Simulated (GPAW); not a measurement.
Two runs on P (puckered monolayer).

The cell holds 4 atoms: 4 P. Cell: a = 4.363 Å, b = 3.278 Å, c = 13.000 Å, α = 90.0°, β = 90.0°, γ = 90.0°. Vacuum lies along c.

```xyz
4
Lattice="4.3628 0.0000 0.0000 0.0000 3.2780 0.0000 0.0000 0.0000 13.0000" Properties=species:S:1:pos:R:3
P     0.3505    0.0000    7.5577
P     1.8308    1.6390    7.5577
P     2.5319    1.6390    5.4423
P     4.0122    0.0000    5.4423
```

The structure was relaxed with LDA. The runs that relaxed it are not among those shown.

The first (GPAW, one-shot HSE06 on LDA, PAW, 6×8×1 mesh, static) moved the gap on the mesh from 0.58 eV to 1.24 eV.

**Question.** What gap does the second give (GPAW, one-shot Hartree-Fock on LDA, PAW, 6×8×1 mesh, static)?

5.36 eV, that is +4.12 eV from the first. Without screening, exchange opens the gap far too much.

Wall times in the study that this comes from, which may hold more runs than are used here (GPAW, P, 4 atoms, cutoff 450 eV), all on 16 MPI ranks of Arm Neoverse V2, shared host:

| run | level | k-mesh | wall time |
| --- | --- | --- | --- |
| SCF | LDA | 8×10×1 | 6.1 s |
| hybrid levels | HSE06 on LDA | 6×8×1 | 2.9 s |
| hybrid levels | Hartree-Fock on LDA | 6×8×1 | 2.6 s |

Each time is that of one step. Some steps read the files of earlier runs, which need not all be listed here.

[Paths, hosts, dates, memory and timing lines, banners, echoed tables and standing remarks are left out of the program output.]

[Logs are printed without paths, hosts, clocks, repeated set-up lines and the standing remarks that a program may print on its own settings, such as how far it seeks lower states.]

[Runs of the session that timed out or met a known fault of the program may be left out.]

[Hosts, paths, dates, database ids (printed as entryN), source tags and the programs' standing remarks are cut or masked in the printed files.]
